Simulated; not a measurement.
# Straining H2CClF (P2_1): density functionals against G0W0

Wanted: gap changes of H2CClF (P2_1) under several strains (per length; ions relaxed at each).

Method: a semilocal functional, HSE06 and G0W0, plane waves, PAW.

## (1) Set-up

It takes space group P2_1 (No. 4, monoclinic). Conventional cell: a = 5.021 Å, b = 4.148 Å, c = 6.768 Å, α = 90.00°, β = 108.21°, γ = 90.00°. Nearest to H lie 1 C at 1.10 Å. Nearest to H lie 1 C at 1.08 Å. Nearest to C lie 2 H at 1.08 to 1.10 Å and 1 F at 1.37 Å and 1 Cl at 1.79 Å. Cl has 1 C at 1.79 Å nearest. Nearest to F lie 1 C at 1.37 Å. Farther neighbours and most contacts between anions are not listed.

The start is a cell from the Crystallography Open Database.

## (2) Unstrained: relaxing the ions

Gaps follow bond lengths, so the structure is brought to rest first.

This step: DFT, PBE, plane waves, PAW; PAW set soft_1.

Input file input.yaml:

```yaml
crystal:
  lattice:
    - [5.0206, 0.0, 0.0]
    - [0.0, 4.1477, 0.0]
    - [-2.1143188253, 0.0, 6.4288463713]
  atoms:
    - { symbol: H, position: [0.292, 0.3911, 0.15] }
    - { symbol: H, position: [0.708, 0.8911, 0.85] }
    - { symbol: H, position: [0.572, 0.106, 0.265] }
    - { symbol: H, position: [0.428, 0.606, 0.735] }
    - { symbol: C, position: [0.3506, 0.1398, 0.1916] }
    - { symbol: C, position: [0.6494, 0.6398, 0.8084] }
    - { symbol: Cl, position: [0.1699, 0.0061, 0.3661] }
    - { symbol: Cl, position: [0.8301, 0.5061, 0.6339] }
    - { symbol: F, position: [0.2628, 0.9575, 0.014] }
    - { symbol: F, position: [0.7372, 0.4575, 0.986] }
kpoints:
  mp_grid: { grid: [4, 6, 4] }
hamiltonian:
  xc: pbe
  pseudopotentials: { kind: paw, paw: { folder: soft_1 } }
scf:
  occupations: { method: fermi_dirac, width: 0.02 }
relax:
  f_tol: 0.02
  max_steps: 60
```

Run with:

```console
> dft run input.yaml --threads 2 --pin off --max-ram 92160MiB --backend cuda --events-out ev --progress --plain --runs-dir out --devices 1 --max-vram 13GiB
```

Numbers of over 12 decimals in the logs are rounded to 6 here.

Log:

```text
GPUs: using 1 of 1 available (devices: 1).
Engine: dft, x86_64-unknown-linux-gnu
Pseudopotentials: kind: paw
Pseudopotential: H, paw, valence charge 1, recommended cutoff 420 eV (normal), soft_1/H.paw
Pseudopotential: C, paw, valence charge 4, recommended cutoff 420 eV (normal), soft_1/C.paw
Pseudopotential: Cl, paw, valence charge 7, recommended cutoff 420 eV (normal), soft_1/Cl.paw
Pseudopotential: F, paw, valence charge 7, recommended cutoff 420 eV (normal), soft_1/F.paw
Functional definition: PBE
  parameter kappa = 0.804
  parameter beta = 0.066725
  exchange = pbe_x(kappa = kappa, mu = beta*pi^2/3)
  correlation = pbe_c(beta = beta)
device memory: the entry about to start is reckoned to put 2.3 GiB on a device that reports 40.0 GiB free (of which the cap on the GPU budget leaves the run 13.0 GiB)
GPU FFT provider: cuFFT
GPU libraries: cuBLAS 13.8.2, cuFFT 12.4.0, cuSOLVER 12.3.4
Crystal: 10 atoms, lattice volume = 133.874 Å³
Basis set: ecut = 420 eV, 2603 PW (Γ), exchange–correlation on 72×60×96 points (8 copies of the dense FFT grid, shifted against one another)
Bands: 30, of which v1, the nominal top of the filled ones, is band 20 counted from 1 (19 counted from 0)
Symmetry: 2 space group operations
Space group: P21 (ITA 4), of the structure as read, at distance tolerance 5.1e-5 Å
k-points: 40 of 96 (time reversal used)
Non-local potential: H, projectors of the file, l = 0: 2, l = 1: 1
Non-local potential: C, projectors of the file, l = 0: 2, l = 1: 2, l = 2: 1
Non-local potential: Cl, projectors of the file, l = 0: 2, l = 1: 2, l = 2: 1
Non-local potential: F, projectors of the file, l = 0: 2, l = 1: 2, l = 2: 1
PAW form: soft (Blöchl's): semilocal exchange-correlation on the pseudo side does not see the compensation charge
PAW one-centre angular grid: H, 110 points (default); XC on 64 Gauss nodes
PAW one-centre angular grid: C, 110 points (default); XC on 64 Gauss nodes
PAW one-centre angular grid: Cl, 110 points (default); XC on 64 Gauss nodes
PAW one-centre angular grid: F, 110 points (default); XC on 64 Gauss nodes
Initial density: superposition of atomic densities (chi_scale 0.1, normalization cell, long waves kept (reshape's long-wave potential 0.57 eV rms))
Initial wavefunctions: pseudopotential atomic-orbital guess
GPU buffer pool allocated for 51840 grid points (all kernels)
GPU transforms: local potential and band sums: pruned to the plane-wave sphere, on 36×27×45
Functional: x = pbe(κ = 0.804, μ = 0.219515), c = pbe(β = 0.066725)
SCF iter   1: F=—  HF=-4347.535442 eV  |F-HF|=—  |Δ(HF+E_count)|=         —  Δρ=1.23e-1  dr2=1.88e1  ethr=3.10e-3  ⟨swp⟩=7.1  Hψ=6571  notcnv=0
[...]
SCF 1 converged in 7 iterations: F = -4341.596048 eV  dr2 = 7.84e-6
[...]
relax step   1: F+E_penalty+E_count = -4341.59604775 eV  Δ(F+E_penalty+E_count) = +0.000e0 eV  max|allowed force component| = 6.238e-1 eV/Å  Δτ_max = 0.0000 Å  (7 SCF iters, dr2 threshold 1.00e-5 eV, accepted)
[...]
relax step   2: F+E_penalty+E_count = -4341.60582728 eV  Δ(F+E_penalty+E_count) = -9.780e-3 eV  max|allowed force component| = 1.456e-1 eV/Å  Δτ_max = 0.1158 Å  (6 SCF iters, dr2 threshold 2.43e-5 eV, accepted)
[...]
relax step   5: F+E_penalty+E_count = -4341.61564319 eV  Δ(F+E_penalty+E_count) = +1.866e-3 eV  max|allowed force component| = 1.826e-1 eV/Å  Δτ_max = 0.0157 Å  (5 SCF iters, dr2 threshold 1.72e-6 eV, rejected (line search))
[...]
relax step   6: F+E_penalty+E_count = -4341.61794909 eV  Δ(F+E_penalty+E_count) = -4.396e-4 eV  max|allowed force component| = 1.128e-2 eV/Å  Δτ_max = 0.0076 Å  (6 SCF iters, accepted)
SCF converged after 6 iterations
Free energy (F): -4341.617949 eV
Harris-Foulkes:  -4341.617949 eV  (|F-HF|=5.27e-9)
Internal energy: -4341.617949 eV  (E = F + TS)
E sigma→0 (E₀):  -4341.617949 eV
Fermi energy:    2.375234 eV
--- Per-component energies (eV) ---
  E_band       = -302.603847
  E_kinetic    = 926.818297
  E_local      = -2731.382048  (includes V_loc(G=0)·N_el)
  E_nonlocal   = 286.046689
  E_hartree    = 986.787161
  E_xc         = -495.761904
  E_vxc        = -588.363411  (∫ρ·V_xc dr)
  E_paw        = -1929.945199  (= ΣΔE_a)
  E_vpaw       = -169.294254  (= ΣTr[D̂ρ^β])
  E_aug_tail   = -0.002854  (compensation charges beyond the density's cutoff)
  E_ewald      = -1384.178092
  E_smearing   = -0.000000  (= −TS)
  E_closure    = 0.000000  (closes the sum)
  Σ components = -4341.617949   (vs F -4341.617949, Δ=0.00e0)
--- Forces (eV/Å), atoms counted from 1 ---
  atom   1  H      0.00001095    -0.00414873    -0.00061515
  atom   2  H     -0.00001095    -0.00414873     0.00061515
  atom   3  H     -0.00714038    -0.00122628    -0.00091440
  atom   4  H      0.00714038    -0.00122628     0.00091440
  atom   5  C     -0.00363145     0.00740020     0.01127671
  atom   6  C      0.00363145     0.00740020    -0.01127671
  atom   7  Cl     0.00752561     0.00057296    -0.00439968
  atom   8  Cl    -0.00752561     0.00057296     0.00439968
  atom   9  F     -0.00119641    -0.00266515    -0.00527814
  atom  10  F      0.00119641    -0.00266515     0.00527814
  max |Σ_I F_I| component: 1.34e-4 eV/Å
--- Relaxed structure (6 steps of the walk, 5 accepted, 0 SCFs on fresh bases) ---
  F+E_penalty+E_count = -4341.61794909 eV   max|allowed force component| = 1.128e-2 eV/Å
  atoms:
    - { symbol: H, position: [0.285296, 0.391479, 0.155394] }
    - { symbol: H, position: [0.714704, 0.891479, 0.844606] }
    - { symbol: H, position: [0.570765, 0.107857, 0.270850] }
    - { symbol: H, position: [0.429235, 0.607857, 0.729150] }
    - { symbol: C, position: [0.346028, 0.140809, 0.194314] }
    - { symbol: C, position: [0.653972, 0.640809, 0.805686] }
    - { symbol: Cl, position: [0.166362, 0.00248105, 0.368278] }
    - { symbol: Cl, position: [0.833638, 0.502481, 0.631722] }
    - { symbol: F, position: [0.264390, 0.957874, 0.014870] }
    - { symbol: F, position: [0.735610, 0.457874, 0.985130] }
```

Wall time 9.7 s (1 × NVIDIA H100 80GB HBM3 (shared by 6 runs) with 2 threads of AMD EPYC 7R13 (Zen 3), shared host); peak memory 0.97 GiB; 10 s of CPU time.

The steps of the relaxation:

```
step  energy less that of the first step (eV)  largest force component (eV/Å)
   1                                   0.0000                          0.6238
   2                                  -0.0098                          0.1456
   3                                  -0.0206                          0.1196
   4                                  -0.0215                          0.0705
   5                                  -0.0196                          0.1826
   6                                  -0.0219                          0.0113
```

Relaxation step 5 was tried and not accepted.

Forces are held to the 2 operations that the run works with; a distortion that breaks them can't arise in this run.

The atoms that moved most (Å):

```
atom      dx      dy      dz  length
  H2   0.045   0.002  -0.035   0.057
  H1  -0.045   0.002   0.035   0.057
  H4   0.019   0.008  -0.038   0.043
  H3  -0.019   0.008   0.038   0.043
  C5  -0.029   0.004   0.017   0.034
  C6   0.029   0.004  -0.017   0.034
 Cl7  -0.022  -0.015   0.014   0.030
 Cl8   0.022  -0.015  -0.014   0.030
```

## (3) Unstrained: relaxing the ions

Input file input.yaml:

```yaml
crystal:
  lattice:
    - [5.0206, 0.0, 0.0]
    - [0.0, 4.1477, 0.0]
    - [-2.1143188253, 0.0, 6.4288463713]
  atoms:
    - { symbol: H, position: [0.2852960594, 0.3914791351, 0.1553943381] }
    - { symbol: H, position: [0.7147039406, 0.8914791351, 0.8446056619] }
    - { symbol: H, position: [0.5707653094, 0.1078566959, 0.2708502709] }
    - { symbol: H, position: [0.4292346906, 0.6078566959, 0.7291497291] }
    - { symbol: C, position: [0.3460283809, 0.1408088981, 0.1943138297] }
    - { symbol: C, position: [0.6539716191, 0.6408088981, 0.8056861703] }
    - { symbol: Cl, position: [0.1663619786, 0.0024810456, 0.3682784982] }
    - { symbol: Cl, position: [0.8336380214, 0.5024810456, 0.6317215018] }
    - { symbol: F, position: [0.264389849, 0.9578742253, 0.0148699962] }
    - { symbol: F, position: [0.735610151, 0.4578742253, 0.9851300038] }
kpoints:
  mp_grid: { grid: [4, 6, 4] }
hamiltonian:
  xc: pbe
  pseudopotentials: { kind: paw, paw: { folder: soft_1 } }
scf:
  occupations: { method: fermi_dirac, width: 0.02 }
relax:
  f_tol: 0.01
```

Log:

```text
GPUs: using 1 of 1 available (devices: 1).
[...]
GPU FFT provider: cuFFT
GPU libraries: cuBLAS 13.8.2, cuFFT 12.4.0, cuSOLVER 12.3.4
Crystal: 10 atoms, lattice volume = 133.874 Å³
Basis set: ecut = 420 eV, 2603 PW (Γ), exchange–correlation on 72×60×96 points (8 copies of the dense FFT grid, shifted against one another)
Bands: 30, of which v1, the nominal top of the filled ones, is band 20 counted from 1 (19 counted from 0)
Symmetry: 2 space group operations
[...]
k-points: 40 of 96 (time reversal used)
[...]
GPU buffer pool allocated for 51840 grid points (all kernels)
[...]
SCF iter   1: F=—  HF=-4347.526286 eV  |F-HF|=—  |Δ(HF+E_count)|=         —  Δρ=1.23e-1  dr2=1.88e1  ethr=3.10e-3  ⟨swp⟩=7.2  Hψ=6569  notcnv=0
[...]
SCF iter   8: F=-4341.617949 eV  HF=-4341.617949 eV  |F-HF|=4.58e-7  |Δ(HF+E_count)|=   1.27e-5  Δρ=1.62e-5  dr2=3.93e-7  ethr=6.25e-9  ⟨swp⟩=5.0  Hψ=4032  notcnv=0
SCF 1 converged in 8 iterations: F = -4341.617949 eV  dr2 = 3.93e-7
[...]
relax step   1: F+E_penalty+E_count = -4341.61794900 eV  Δ(F+E_penalty+E_count) = +0.000e0 eV  max|allowed force component| = 1.114e-2 eV/Å  Δτ_max = 0.0000 Å  (8 SCF iters, dr2 threshold 2.50e-6 eV, accepted)
[...]
relax step   2: F+E_penalty+E_count = -4341.61793714 eV  Δ(F+E_penalty+E_count) = +1.186e-5 eV  max|allowed force component| = 9.800e-3 eV/Å  Δτ_max = 0.0092 Å  (6 SCF iters, rejected (line search))
[...]
relax step   5: F+E_penalty+E_count = -4341.61797615 eV  Δ(F+E_penalty+E_count) = -2.705e-5 eV  max|allowed force component| = 8.148e-3 eV/Å  Δτ_max = 0.0045 Å  (6 SCF iters, accepted)
SCF converged after 6 iterations
Free energy (F): -4341.617976 eV
[...]
Internal energy: -4341.617976 eV  (E = F + TS)
E sigma→0 (E₀):  -4341.617976 eV
Fermi energy:    2.377328 eV
[...]
--- Forces (eV/Å), atoms counted from 1 ---
  atom   1  H     -0.00062693    -0.00072940    -0.00033655
  atom   2  H      0.00062693    -0.00072940     0.00033655
  atom   3  H     -0.00066077     0.00021299    -0.00103239
  atom   4  H      0.00066077     0.00021299     0.00103239
  atom   5  C     -0.00105754     0.00226301     0.00814788
  atom   6  C      0.00105754     0.00226301    -0.00814788
  atom   7  Cl     0.00007908     0.00100062    -0.00249810
  atom   8  Cl    -0.00007908     0.00100062     0.00249810
  atom   9  F     -0.00015072    -0.00271616    -0.00578148
  atom  10  F      0.00015072    -0.00271616     0.00578148
  max |Σ_I F_I| component: 6.21e-5 eV/Å
--- Relaxed structure (5 steps of the walk, 3 accepted, 0 SCFs on fresh bases) ---
  F+E_penalty+E_count = -4341.61797615 eV   max|allowed force component| = 8.148e-3 eV/Å
  atoms:
    - { symbol: H, position: [0.284460, 0.391480, 0.155495] }
    - { symbol: H, position: [0.715540, 0.891480, 0.844505] }
    - { symbol: H, position: [0.570334, 0.108281, 0.270774] }
    - { symbol: H, position: [0.429666, 0.608281, 0.729226] }
    - { symbol: C, position: [0.345580, 0.140911, 0.194310] }
    - { symbol: C, position: [0.654420, 0.640911, 0.805690] }
    - { symbol: Cl, position: [0.166426, 0.00170271, 0.368333] }
    - { symbol: Cl, position: [0.833574, 0.501703, 0.631667] }
    - { symbol: F, position: [0.264111, 0.958125, 0.014787] }
    - { symbol: F, position: [0.735889, 0.458125, 0.985213] }
```

It took 8 s on 1 × NVIDIA H100 80GB HBM3 (shared by 6 runs) with 2 threads; peak memory 0.97 GiB; 7 s of CPU time.

Hardly anything moved in the relaxation; the energy changed by under 0.2 meV an atom.

## (4) Unstrained: PBE

Input file input.yaml:

```yaml
crystal:
  lattice:
    - [5.0206, 0.0, 0.0]
    - [0.0, 4.1477, 0.0]
    - [-2.1143188253, 0.0, 6.4288463713]
  atoms:
    - { symbol: H, position: [0.2844599812, 0.3914798997, 0.1554950368] }
    - { symbol: H, position: [0.7155400188, 0.8914798997, 0.8445049632] }
    - { symbol: H, position: [0.5703338241, 0.1082810285, 0.2707739686] }
    - { symbol: H, position: [0.4296661759, 0.6082810285, 0.7292260314] }
    - { symbol: C, position: [0.3455803542, 0.1409108762, 0.1943099806] }
    - { symbol: C, position: [0.6544196458, 0.6409108762, 0.8056900194] }
    - { symbol: Cl, position: [0.1664256036, 0.0017027134, 0.3683328175] }
    - { symbol: Cl, position: [0.8335743964, 0.5017027134, 0.6316671825] }
    - { symbol: F, position: [0.2641107679, 0.9581254822, 0.0147867764] }
    - { symbol: F, position: [0.7358892321, 0.4581254822, 0.9852132236] }
kpoints:
  mp_grid: { grid: [6, 6, 4] }
  band_path:
    path:
      - [0.0, 0.0, 0.0]
      - [0.0, 0.5, 0.0]
      - [0.0, 0.5, 0.5]
      - [0.0, 0.0, 0.5]
      - [-0.5, 0.0, 0.5]
      - [-0.5, 0.5, 0.5]
      - [-0.5, 0.5, 0.0]
      - [-0.5, 0.0, 0.0]
      - [-0.5, 0.45, 0.0]
    npoints: 1
hamiltonian:
  xc: pbe
  pseudopotentials: { kind: paw, paw: { folder: soft_1 } }
scf:
  occupations: { method: fermi_dirac, width: 0.02 }
  n_extra_bands: 7
output:
  eigenvalues: true
  forces: true
  stress: true
```

Log:

```text
[...]
GPUs: using 1 of 1 available (devices: 1).
[...]
GPU FFT provider: cuFFT
GPU libraries: cuBLAS 13.8.2, cuFFT 12.4.0, cuSOLVER 12.3.4
Crystal: 10 atoms, lattice volume = 133.874 Å³
Basis set: ecut = 420 eV, 2603 PW (Γ), exchange–correlation on 72×60×96 points (8 copies of the dense FFT grid, shifted against one another)
Bands: 27, of which v1, the nominal top of the filled ones, is band 20 counted from 1 (19 counted from 0)
Symmetry: 2 space group operations
[...]
k-points: 56 of 144 (time reversal used)
[...]
GPU buffer pool allocated for 51840 grid points (all kernels)
[...]
SCF iter   1: F=—  HF=-4347.528274 eV  |F-HF|=—  |Δ(HF+E_count)|=         —  Δρ=1.23e-1  dr2=1.88e1  ethr=3.10e-3  ⟨swp⟩=7.5  Hψ=8164  notcnv=0
[...]
SCF iter   9: F=-4341.618005 eV  HF=-4341.618005 eV  |F-HF|=3.24e-8  |Δ(HF+E_count)|=   6.54e-7  Δρ=4.09e-6  dr2=2.72e-8  ethr=2.50e-10  ⟨swp⟩=15.1  Hψ=9547  notcnv=0
SCF 1 converged in 9 iterations: F = -4341.618005 eV  dr2 = 2.72e-8
[...]
NSCF: frozen V_eff on 9 k-points, pencils in batches of 32, up to order 120
SCF converged after 9 iterations
Free energy (F): -4341.618005 eV
[...]
Internal energy: -4341.618005 eV  (E = F + TS)
E sigma→0 (E₀):  -4341.618005 eV
Fermi energy:    2.376155 eV
[...]
--- Forces (eV/Å), atoms counted from 1 ---
  atom   1  H     -0.00065793    -0.00077356    -0.00030083
  atom   2  H      0.00065793    -0.00077356     0.00030083
  atom   3  H     -0.00064660     0.00021634    -0.00102571
  atom   4  H      0.00064660     0.00021634     0.00102571
  atom   5  C     -0.00108555     0.00219618     0.00807168
  atom   6  C      0.00108555     0.00219618    -0.00807168
  atom   7  Cl     0.00007263     0.00102230    -0.00250455
  atom   8  Cl    -0.00007263     0.00102230     0.00250455
  atom   9  F     -0.00015516    -0.00269770    -0.00575931
  atom  10  F      0.00015516    -0.00269770     0.00575931
  max |Σ_I F_I| component: 7.29e-5 eV/Å
--- Stress (GPa, compression-positive) ---
        1.263828      -0.000000       0.016377
       -0.000000       1.332884      -0.000000
        0.016375      -0.000000       1.401291
  P = ⅓ Tr σ = 1.3327 GPa (13.327 kbar)
--- Band table (eV; the first three rows and the last of 56) ---
  k-point 0: bands = [... 16 lower, -1.4073, -1.3829, -1.3636, -0.8981, 5.7088, 5.9447, 6.4452, 7.5705, ... 3 higher]
  k-point 1: bands = [... 16 lower, -1.5146, -1.3221, -1.2797, -0.9144, 5.7247, 5.8962, 6.5228, 7.3116, ... 3 higher]
  k-point 2: bands = [... 16 lower, -1.5500, -1.2680, -1.2558, -0.9317, 5.7811, 5.8037, 6.6949, 7.0063, ... 3 higher]
  k-point 55: bands = [... 16 lower, -1.4185, -1.4185, -0.6513, -0.6513, 5.8895, 5.8895, 7.1809, 7.1809, ... 3 higher]
```

Elapsed: 5.5 s, on 1 × NVIDIA H100 80GB HBM3 (shared by 6 runs) with 2 threads; peak memory 0.94 GiB; 4.5 s of CPU time.

This step gave:

```yaml
pressure: 1.333 GPa
gap: 5.996 eV
valence_top_at: k = (-0.500, 0.450, 0.000)
conduction_bottom_at: Y_2
least_direct_gap: 6.048 eV
```

The gap is indirect, with the least direct gap 0.05 eV higher.

(Part 1 of 5 ends here.)

[Paths, hosts, dates, memory and timing lines, banners, echoed tables and standing remarks are left out of the program output.]

[Logs are printed without paths, hosts, clocks, repeated set-up lines and the standing remarks that a program may print on its own settings, such as how far it seeks lower states.]

[Runs of the session that timed out or met a known fault of the program may be left out.]

[Cells called generated may have been cut or substituted from an entry of the Crystallography Open Database or the Materials Project.]

[Hosts, paths, dates, database ids (printed as entryN), source tags and the programs' standing remarks are cut or masked in the printed files.]
